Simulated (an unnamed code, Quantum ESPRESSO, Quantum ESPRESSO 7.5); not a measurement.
## F-SiC-H chair, 1 layer: response to a perpendicular field

How does F-SiC-H chair, 1 layer respond to a gate-like field without added charge?

Calculated with Quantum ESPRESSO 7.5; plane-wave DFT, PBE, GBRV ultrasoft pseudopotentials (geometry and cross-check by the unnamed code with PAW datasets; geometry under PBE).

This is a report of a sequence of runs, with most program output left out.

## (1) The starting structure

The cell holds 4 atoms: 1 H, 1 C, 1 Si and 1 F. Cell: a = 3.086 Å, b = 3.086 Å, c = 20.373 Å, α = 90.0°, β = 90.0°, γ = 120.0°. Vacuum lies along c.

This sheet is a model structure: its symmetry is held, and its stability is not tested here.

## (2) Geometry from the unnamed code

A relaxation in the unnamed code fixes the structure of this slab for the runs on it.

input.yaml reads:

```yaml
crystal:
  lattice:
    - [3.0855, 0.0, 0.0]
    - [-1.54275, 2.6721213834, 0.0]
    - [0.0, 0.0, 20.3733333333]
  atoms:
    - { symbol: H, position: [0.6666666667, 0.3333333333, 0.4172120419] }
    - { symbol: C, position: [0.6666666667, 0.3333333333, 0.4697316754] }
    - { symbol: Si, position: [0.3333333333, 0.6666666667, 0.5003272251] }
    - { symbol: F, position: [0.3333333333, 0.6666666667, 0.5827879581] }
kpoints:
  mp_grid: { grid: [12, 12, 1] }
hamiltonian:
  xc: pbe
scf:
  occupations: { method: fermi_dirac, width: 0.05 }
  convergence: { dr2_threshold: 1.0e-08 }
efield:
  axis: 3
  dipole_correction: true
  ramp_position: 0.97
  ramp_width: 0.04
relax:
  f_tol: 0.01
  cell: { fix: [c, alpha, beta] }
output:
  write_potential: true
  write_density: true
  volumetric_format: npy
```

The run is started by

```sh
dft run input.yaml --threads 2 --pin off --max-ram 4096MiB --backend cpu --events-out ev --progress --plain --runs-dir out
```

It took 16 s on 2 threads of Arm Neoverse V2, shared host; peak memory 0.38 GiB.

The steps of the relaxation:

| step | energy less that of the first step (eV) | largest force component (eV/Å) | pressure (GPa) | volume (Å³) |
| --- | --- | --- | --- | --- |
| 1 | 0.0000 | 2.4190 | -0.59 | 167.97 |
| 2 | -0.1262 | 1.5647 | -0.54 | 172.77 |
| 3 | -0.1643 | 0.1785 | 0.03 | 172.85 |
| 4 | -0.1651 | 0.0252 | -0.02 | 172.63 |
| 5 | -0.1651 | 0.0015 | 0.00 | 172.61 |
| 6* | -0.1696 | 0.0015 | 0.04 | 172.61 |
| 7 | -0.1694 | 0.0088 | 0.01 | 172.79 |
| 8* | -0.1695 | 0.0089 | 0.01 | 172.79 |

Relaxation steps marked * repeat the geometry before them on a plane-wave basis chosen anew for their cell, so energy and pressure can jump there.

Forces are held to the 6 operations that the run works with; a distortion that breaks them can't arise in this run.

| cell as run | before | after | change |
| --- | --- | --- | --- |
| a (Å) | 3.086 | 3.129 | +1.4 % |
| b (Å) | 3.086 | 3.129 | +1.4 % |

The atoms that moved most (Å, along periodic axes as changes of fractional coordinates times the final cell, across vacuum about the mean position):

| atom | dx | dy | dz | length |
| --- | --- | --- | --- | --- |
| F4 | 0.000 | 0.000 | -0.084 | 0.084 |
| C2 | 0.000 | 0.000 | 0.062 | 0.062 |
| H1 | 0.000 | 0.000 | 0.025 | 0.025 |

Final coordinates:

```cif
data_structure
_symmetry_space_group_name_H-M 'P 1'
_symmetry_Int_Tables_number 1
_cell_length_a 3.1294
_cell_length_b 3.1294
_cell_length_c 20.3733
_cell_angle_alpha 90.000
_cell_angle_beta 90.000
_cell_angle_gamma 120.000
_cell_volume 172.79
loop_
_atom_site_label
_atom_site_type_symbol
_atom_site_fract_x
_atom_site_fract_y
_atom_site_fract_z
_atom_site_occupancy
H1 H 0.66667 0.33333 0.41842 1
C2 C 0.66667 0.33333 0.47277 1
Si3 Si 0.33333 0.66667 0.50022 1
F4 F 0.33333 0.66667 0.57865 1
```

This step gave:

```
free energy                                                      : -1712.5614 eV
Fermi energy                                                     : -2.193 eV
gap by band count                                                : 3.534 eV
symmetry operations                                              : 6
dipole along the normal                                          : -0.2000 e·Å
vacuum level at the upper face over a Fermi level inside the gap : 6.831 eV
vacuum level at the lower face over a Fermi level inside the gap : 2.564 eV
```

## (3) Ground state: no field

The zero-field run is the reference. tefield and dipfield are on already, so that all runs share k-points and boundary.

Level of this step: plane-wave DFT, PBE, GBRV ultrasoft pseudopotentials (Quantum ESPRESSO 7.5).

f0.in reads:

```
&control
  prefix = 'f0'
  outdir = './out'
  pseudo_dir = './pseudo'
  calculation = 'scf'
  tprnfor = .true.
  tefield = .true.
  dipfield = .true.
/
&system
  ibrav = 0
  nat = 4
  ntyp = 4
  ecutwfc = 40
  ecutrho = 200
  occupations = 'smearing'
  smearing = 'fd'
  degauss = 0.004
  edir = 3
  emaxpos = 0.97
  eopreg = 0.04
  eamp = 0.0
/
&electrons
  conv_thr = 1e-09
  mixing_beta = 0.4
  electron_maxstep = 120
  mixing_mode = 'plain'
/
ATOMIC_SPECIES
  H   1.0080  h_pbe_v1.4.uspp.F.UPF
  C   12.0110  c_pbe_v1.2.uspp.F.UPF
  Si  28.0850  si_pbe_v1.uspp.F.UPF
  F   18.9984  f_pbe_v1.4.uspp.F.UPF
CELL_PARAMETERS angstrom
  3.12944299525830 0.00000000000000 0.00000000000000
  -1.56472149762915 2.71017713358895 -0.00000000000000
  0.00000000000000 -0.00000000000000 20.37333333330000
ATOMIC_POSITIONS crystal
  H   0.666666666667 0.333333333333 0.418417354066
  C   0.666666666667 0.333333333333 0.472768145245
  Si  0.333333333333 0.666666666667 0.500224613243
  F   0.333333333333 0.666666666667 0.578648787947
K_POINTS automatic
  12 12 1 0 0 0
```

The run is started by

```sh
OMP_NUM_THREADS=1 mpirun -n 2 pw.x -nk 2 -in f0.in > f0.out
```

Numbers from this step:

```
free energy                          : -966.3968 eV
Fermi energy                         : -2.368 eV
dipole along the normal              : -0.2038 e·Å
valence top, on the run's zero       : -4.024 eV
conduction bottom, on the run's zero : -0.5261 eV
gap by band count                    : 3.498 eV
```

The run needed 11 iterations to bring the estimated error under 1e-09 Ry; the largest force on any atom, held or free, is 0.14 eV/Å.

## (4) Potential by pp.x

The vacuum level is read from the electrostatic potential (plot_num = 11), averaged over planes.

f0.pot.in reads:

```
&inputpp
  prefix = 'f0'
  outdir = './out'
  filplot = 'f0.pot.dat'
  plot_num = 11
/
```

The run is started by

```sh
OMP_NUM_THREADS=1 mpirun -n 2 pp.x -in f0.pot.in > f0.pot.out
```

Numbers from this step:

```
slope of the potential above                                          : 8.79e-6 eV/Å
upper vacuum line continued to the top atoms, over the valence top    : 8.707 eV
slope of the potential below                                          : -1.73e-5 eV/Å
lower vacuum line continued to the bottom atoms, over the valence top : 4.359 eV
vacuum level at the upper face over the valence top of the mesh       : 8.707 eV
vacuum level at the lower face over the valence top of the mesh       : 4.359 eV
```

The vacuum is flat to 0.1 meV/Å, so its level is well defined. Inside the slab the curve depends on the local part of the pseudopotentials; only the vacuum level has a meaning of its own.

## (5) Bands along a path: no field

A bands run reads the converged density and follows the path given under K_POINTS.

f0.bands.in is the input of step 3 with these lines changed:

```diff
@@ -1,7 +1,6 @@
 &control
-  prefix = 'f0'
+  prefix = 'f0.bands'
   outdir = './out'
   pseudo_dir = './pseudo'
-  calculation = 'scf'
-  tprnfor = .true.
+  calculation = 'bands'
   tefield = .true.
@@ -22,8 +21,9 @@
   eamp = 0.0
+  nbnd = 14
 /
 &electrons
-  conv_thr = 1e-09
+  conv_thr = 1e-07
   mixing_beta = 0.4
   electron_maxstep = 120
-  mixing_mode = 'plain'
+  mixing_mode = 'local-TF'
 /
@@ -43,3 +43,7 @@
   F   0.333333333333 0.666666666667 0.578648787947
-K_POINTS automatic
-  12 12 1 0 0 0
+K_POINTS crystal_b
+4
+  0.0000000000 0.0000000000 0.0000000000 14
+  0.5000000000 0.0000000000 0.0000000000 14
+  0.3333333333 0.3333333333 0.0000000000 14
+  0.0000000000 0.0000000000 0.0000000000 1
```

The run is started by

```sh
cp -r out/f0.save out/f0.bands.save
cp out/f0.xml out/f0.bands.xml
OMP_NUM_THREADS=1 mpirun -n 2 pw.x -nk 2 -in f0.bands.in > f0.bands.out
```

This step gave:

* valence top, on the run's zero: -4.025 eV
* conduction bottom, on the run's zero: -0.5262 eV

Band numbers count within the set of bands kept for display. Electronic bands along the path, in eV, zero at the highest filled level of the SCF mesh; v1 is the highest filled band, c1 the lowest empty one:

| point | v4 | v3 | v2 | v1 | c1 | c2 | c3 | c4 |
| --- | --- | --- | --- | --- | --- | --- | --- | --- |
| Γ | -3.03 | -3.03 | 0.00 | 0.00 | 3.50 | 4.62 | 5.35 | 6.15 |
| halfway | -3.49 | -3.25 | -2.53 | -0.77 | 4.66 | 5.49 | 5.89 | 7.29 |
| M | -4.28 | -3.48 | -2.84 | -1.31 | 4.41 | 6.30 | 7.64 | 9.02 |
| halfway | -4.35 | -3.92 | -2.76 | -2.28 | 5.60 | 7.44 | 7.95 | 8.89 |
| K | -4.76 | -4.15 | -3.00 | -2.57 | 6.76 | 7.15 | 8.49 | 9.54 |
| halfway | -3.80 | -3.35 | -2.55 | -1.47 | 5.05 | 6.21 | 6.29 | 7.78 |
| Γ | -3.03 | -3.03 | 0.00 | 0.00 | 3.50 | 4.62 | 5.35 | 6.15 |

Along this path the valence top lies at Γ and the conduction bottom at Γ.

## (6) SCF with pw.x: field 0.1 V/Å

eamp is the field in Hartree atomic units (1 a.u. = 51.42 V/Å). With dipfield on, it is the field in the vacuum beside an isolated sheet. The run starts from the density of the one before.

f1.in is the input of step 3 with these lines changed:

```diff
@@ -1,3 +1,3 @@
 &control
-  prefix = 'f0'
+  prefix = 'f1'
   outdir = './out'
@@ -21,3 +21,3 @@
   eopreg = 0.04
-  eamp = 0.0
+  eamp = 0.00194469
 /
@@ -28,2 +28,3 @@
   mixing_mode = 'plain'
+  startingpot = 'file'
 /
```

The run is started by

```sh
cp -r out/f0.save out/f1.save
OMP_NUM_THREADS=1 mpirun -n 2 pw.x -nk 2 -in f1.in > f1.out
```

Read from the output:

- free energy: -966.3772 eV
- Fermi energy: -2.411 eV
- dipole along the normal: -0.1887 e·Å
- valence top, on the run's zero: -4.026 eV
- conduction bottom, on the run's zero: -0.7438 eV
- gap by band count: 3.282 eV

The dipole goes from -0.2038 to -0.1887 e Å, 0.1509 e Å per V/Å.

## (7) Electrostatic potential

f1.pot.in reads:

```
&inputpp
  prefix = 'f1'
  outdir = './out'
  filplot = 'f1.pot.dat'
  plot_num = 11
/
```

The run is started by

```sh
OMP_NUM_THREADS=1 mpirun -n 2 pp.x -in f1.pot.in > f1.pot.out
```

Numbers from this step:

- slope of the potential above: 0.1000 eV/Å
- upper vacuum line continued to the top atoms, over the valence top: 8.726 eV
- slope of the potential below: 0.09998 eV/Å
- lower vacuum line continued to the bottom atoms, over the valence top: 4.373 eV

The slope in the vacuum is 0.100 eV/Å for an applied 0.10 V/Å, as it should be.

## (8) Ground state: field 0.2 V/Å

f2.in is the input of step 6 with these lines changed:

```diff
@@ -1,3 +1,3 @@
 &control
-  prefix = 'f1'
+  prefix = 'f2'
   outdir = './out'
@@ -21,3 +21,3 @@
   eopreg = 0.04
-  eamp = 0.00194469
+  eamp = 0.00388938
 /
```

The run is started by

```sh
cp -r out/f0.save out/f2.save
OMP_NUM_THREADS=1 mpirun -n 2 pw.x -nk 2 -in f2.in > f2.out
```

This step gave:

```
free energy                          : -966.3591 eV
Fermi energy                         : -2.467 eV
dipole along the normal              : -0.1735 e·Å
valence top, on the run's zero       : -4.027 eV
conduction bottom, on the run's zero : -1.026 eV
gap by band count                    : 3.001 eV
```

The dipole goes from -0.2038 to -0.1735 e Å, 0.1516 e Å per V/Å.

## (9) Potential by pp.x

f2.pot.in reads:

```
&inputpp
  prefix = 'f2'
  outdir = './out'
  filplot = 'f2.pot.dat'
  plot_num = 11
/
```

The run is started by

```sh
OMP_NUM_THREADS=1 mpirun -n 2 pp.x -in f2.pot.in > f2.pot.out
```

Read from the output:

| Property | Result |
| --- | --- |
| slope of the potential above | 0.2000 eV/Å |
| upper vacuum line continued to the top atoms, over the valence top | 8.744 eV |
| slope of the potential below | 0.2000 eV/Å |
| lower vacuum line continued to the bottom atoms, over the valence top | 4.390 eV |

The slope in the vacuum is 0.200 eV/Å for an applied 0.20 V/Å, as it should be.

## (10) Band structure: field 0.2 V/Å

f2.bands.in is the input of step 5 with these lines changed:

```diff
@@ -1,3 +1,3 @@
 &control
-  prefix = 'f0.bands'
+  prefix = 'f2.bands'
   outdir = './out'
@@ -20,3 +20,3 @@
   eopreg = 0.04
-  eamp = 0.0
+  eamp = 0.00388938
   nbnd = 14
```

The run is started by

```sh
cp -r out/f2.save out/f2.bands.save
cp out/f2.xml out/f2.bands.xml
OMP_NUM_THREADS=1 mpirun -n 2 pw.x -nk 2 -in f2.bands.in > f2.bands.out
```

Band numbers count within the set of bands kept for display. The electronic bands at the labelled points (eV, zero at the highest filled level of the SCF mesh; v1 is the highest filled band, c1 the lowest empty one):

| point | v4 | v3 | v2 | v1 | c1 | c2 | c3 | c4 |
| --- | --- | --- | --- | --- | --- | --- | --- | --- |
| Γ | -2.93 | -2.93 | 0.00 | 0.00 | 3.00 | 3.72 | 5.29 | 5.53 |
| halfway | -3.44 | -3.15 | -2.49 | -0.76 | 4.22 | 4.93 | 5.51 | 6.70 |
| M | -4.21 | -3.39 | -2.79 | -1.30 | 4.41 | 6.24 | 7.42 | 8.33 |
| halfway | -4.28 | -3.85 | -2.71 | -2.24 | 5.58 | 7.38 | 7.75 | 8.77 |
| K | -4.72 | -4.08 | -2.94 | -2.52 | 6.73 | 7.14 | 8.34 | 9.38 |
| halfway | -3.75 | -3.28 | -2.50 | -1.46 | 4.62 | 5.34 | 6.22 | 7.09 |
| Γ | -2.93 | -2.93 | 0.00 | 0.00 | 3.00 | 3.72 | 5.29 | 5.53 |

Upper empty bands that drop with the field can be states of the vacuum, held by the sawtooth; they depend on the cell's width.

Along this path the valence top lies at Γ and the conduction bottom at Γ.

## (11) Self-consistent run: field -0.2 V/Å

f3.in is the input of step 8 with these lines changed:

```diff
@@ -1,3 +1,3 @@
 &control
-  prefix = 'f2'
+  prefix = 'f3'
   outdir = './out'
@@ -21,3 +21,3 @@
   eopreg = 0.04
-  eamp = 0.00388938
+  eamp = -0.00388938
 /
```

The run is started by

```sh
cp -r out/f0.save out/f3.save
OMP_NUM_THREADS=1 mpirun -n 2 pw.x -nk 2 -in f3.in > f3.out
```

Numbers from this step:

```
free energy                          : -966.4406 eV
Fermi energy                         : -2.300 eV
dipole along the normal              : -0.2339 e·Å
valence top, on the run's zero       : -4.024 eV
conduction bottom, on the run's zero : -0.1861 eV
gap by band count                    : 3.837 eV
```

The dipole goes from -0.2038 to -0.2339 e Å, 0.1505 e Å per V/Å.

## (12) Potential by pp.x

f3.pot.in reads:

```
&inputpp
  prefix = 'f3'
  outdir = './out'
  filplot = 'f3.pot.dat'
  plot_num = 11
/
```

The run is started by

```sh
OMP_NUM_THREADS=1 mpirun -n 2 pp.x -in f3.pot.in > f3.pot.out
```

Read from the output:

- slope of the potential above: -0.2000 eV/Å
- upper vacuum line continued to the top atoms, over the valence top: 8.670 eV
- slope of the potential below: -0.2000 eV/Å
- lower vacuum line continued to the bottom atoms, over the valence top: 4.333 eV

The slope in the vacuum is -0.200 eV/Å for an applied -0.20 V/Å, as it should be.

Each curve counts from the valence top of its own run.

The runs together. The potential energy by z:

| z (Å) | potential at 0 V/Å (eV) | potential at 0.1 V/Å (eV) | potential at 0.2 V/Å (eV) | potential at -0.2 V/Å (eV) |
| --- | --- | --- | --- | --- |
| 0 | 5.45 | 5.04 | 4.63 | 6.27 |
| 1 | 4.36 | 3.62 | 2.89 | 5.84 |
| 2 | 4.36 | 3.72 | 3.09 | 5.64 |
| 3 | 4.36 | 3.82 | 3.29 | 5.44 |
| 4 | 4.36 | 3.92 | 3.49 | 5.24 |
| 5 | 4.36 | 4.02 | 3.69 | 5.04 |
| 6 | 4.36 | 4.12 | 3.88 | 4.84 |
| 7 | 4.33 | 4.19 | 4.05 | 4.61 |
| 8 | 3.65 | 3.60 | 3.55 | 3.76 |
| 9 | 0.720 | 0.709 | 0.698 | 0.743 |
| 10 | -14.5 | -14.5 | -14.5 | -14.5 |
| 11 | 0.158 | 0.189 | 0.220 | 0.0974 |
| 12 | 0.852 | 0.921 | 0.989 | 0.714 |
| 13 | 8.58 | 8.73 | 8.87 | 8.30 |
| 14 | 8.70 | 8.95 | 9.18 | 8.23 |
| 15 | 8.71 | 9.05 | 9.39 | 8.03 |
| 16 | 8.71 | 9.15 | 9.59 | 7.83 |
| 17 | 8.71 | 9.25 | 9.79 | 7.63 |
| 18 | 8.71 | 9.35 | 9.99 | 7.43 |
| 19 | 8.71 | 9.45 | 10.2 | 7.23 |
| 20 | 7.44 | 7.78 | 8.12 | 6.76 |

## (13) Band structure: field -0.2 V/Å

f3.bands.in is the input of step 10 with these lines changed:

```diff
@@ -1,3 +1,3 @@
 &control
-  prefix = 'f2.bands'
+  prefix = 'f3.bands'
   outdir = './out'
@@ -20,3 +20,3 @@
   eopreg = 0.04
-  eamp = 0.00388938
+  eamp = -0.00388938
   nbnd = 14
```

The run is started by

```sh
cp -r out/f3.save out/f3.bands.save
cp out/f3.xml out/f3.bands.xml
OMP_NUM_THREADS=1 mpirun -n 2 pw.x -nk 2 -in f3.bands.in > f3.bands.out
```

This step gave:

```
valence top, on the run's zero       : -4.023 eV
conduction bottom, on the run's zero : -0.1858 eV
gap by band count                    : 3.838 eV
```

Band numbers count within the set of bands kept for display. The electronic bands at the labelled points (eV, zero at the highest filled level of the SCF mesh; v1 is the highest filled band, c1 the lowest empty one):

| point | v4 | v3 | v2 | v1 | c1 | c2 | c3 | c4 |
| --- | --- | --- | --- | --- | --- | --- | --- | --- |
| Γ | -3.13 | -3.13 | 0.00 | 0.00 | 3.84 | 5.32 | 5.59 | 6.59 |
| halfway | -3.53 | -3.35 | -2.57 | -0.77 | 4.96 | 5.52 | 6.80 | 7.39 |
| M | -4.35 | -3.57 | -2.88 | -1.33 | 4.41 | 6.34 | 7.83 | 9.40 |
| halfway | -4.41 | -3.99 | -2.80 | -2.32 | 5.62 | 7.47 | 8.12 | 8.91 |
| K | -4.80 | -4.21 | -3.07 | -2.62 | 6.80 | 7.15 | 8.63 | 9.66 |
| halfway | -3.85 | -3.42 | -2.60 | -1.49 | 5.36 | 6.20 | 7.22 | 7.92 |
| Γ | -3.13 | -3.13 | 0.00 | 0.00 | 3.84 | 5.32 | 5.59 | 6.59 |

Upper empty bands that drop with the field can be states of the vacuum, held by the sawtooth; they depend on the cell's width.

Along this path the valence top lies at Γ and the conduction bottom at Γ.

## (14) Density by pp.x

plot_num = 0 writes the valence density.

f0.rho.in reads:

```
&inputpp
  prefix = 'f0'
  outdir = './out'
  filplot = 'f0.rho.dat'
  plot_num = 0
/
```

The run is started by

```sh
OMP_NUM_THREADS=1 mpirun -n 2 pp.x -in f0.rho.in > f0.rho.out
```

Read from the output:

| Item | Value |
| --- | --- |
| electrons by integration | 16.00 e |

Mean over planes. The valence density, planar mean by z:

| z (Å) | valence density, planar mean (e/Å³) |
| --- | --- |
| 6.0 | 6.1e-5 |
| 6.5 | 3.1e-4 |
| 7.0 | 0.00156 |
| 7.5 | 0.00810 |
| 8.0 | 0.0421 |
| 8.5 | 0.168 |
| 9.0 | 0.294 |
| 9.5 | 0.547 |
| 10.0 | 0.563 |
| 10.5 | 0.251 |
| 11.0 | 0.221 |
| 11.5 | 0.702 |
| 12.0 | 0.840 |
| 12.5 | 0.119 |
| 13.0 | 0.0124 |
| 13.5 | 0.00145 |
| 14.0 | 1.8e-4 |
| 14.5 | 2.3e-5 |

Valence density in the ca plane at fractional y = 0.333, with atoms of H and C within 0.2 Å of it. It is the smooth field of the valence electrons, not physical close to the nuclei.

Ten steps, logarithmic in the rise over the least value, from '0' (0.0 e/Å³) to '9' (1.7 e/Å³), each cell a mean:
```
00000000000001356788764333210000000000000000
00000000000012588999864221100000000000000000
00000000000013699999964211000000000000000000
00000000000012578899864222100000000000000000
00000000000001345688764443210000000000000000
00000000000000123566655555420000000000000000
00000000000000123456655566421000000000000000
00000000000000124567655555320000000000000000
```
Columns run along c (16.0 Å, from fractional 0.15 to 0.93 of the cell), rows up along a (3.1 Å). Atoms in or near the plane, at fractional coordinates: H at (0.42, 0.67), C at (0.47, 0.67).

The density integrates to 16.000 electrons, as the 16 of the input ask.

## (15) Density by pp.x

f2.rho.in reads:

```
&inputpp
  prefix = 'f2'
  outdir = './out'
  filplot = 'f2.rho.dat'
  plot_num = 0
/
```

The run is started by

```sh
OMP_NUM_THREADS=1 mpirun -n 2 pp.x -in f2.rho.in > f2.rho.out
```

(Continued in part 2 of 2.)

[Logs are printed without paths, hosts, clocks, repeated set-up lines and the standing remarks that a program may print on its own settings, such as how far it seeks lower states.]

[Hosts, paths, dates, database ids (printed as entryN), source tags and the programs' standing remarks are cut or masked in the printed files.]

[Maps of the electrostatic potential energy from the unnamed code leave out the sawtooth potential of an applied field or a dipole correction, so their vacuum need not be flat; planar profiles and work functions include it.]
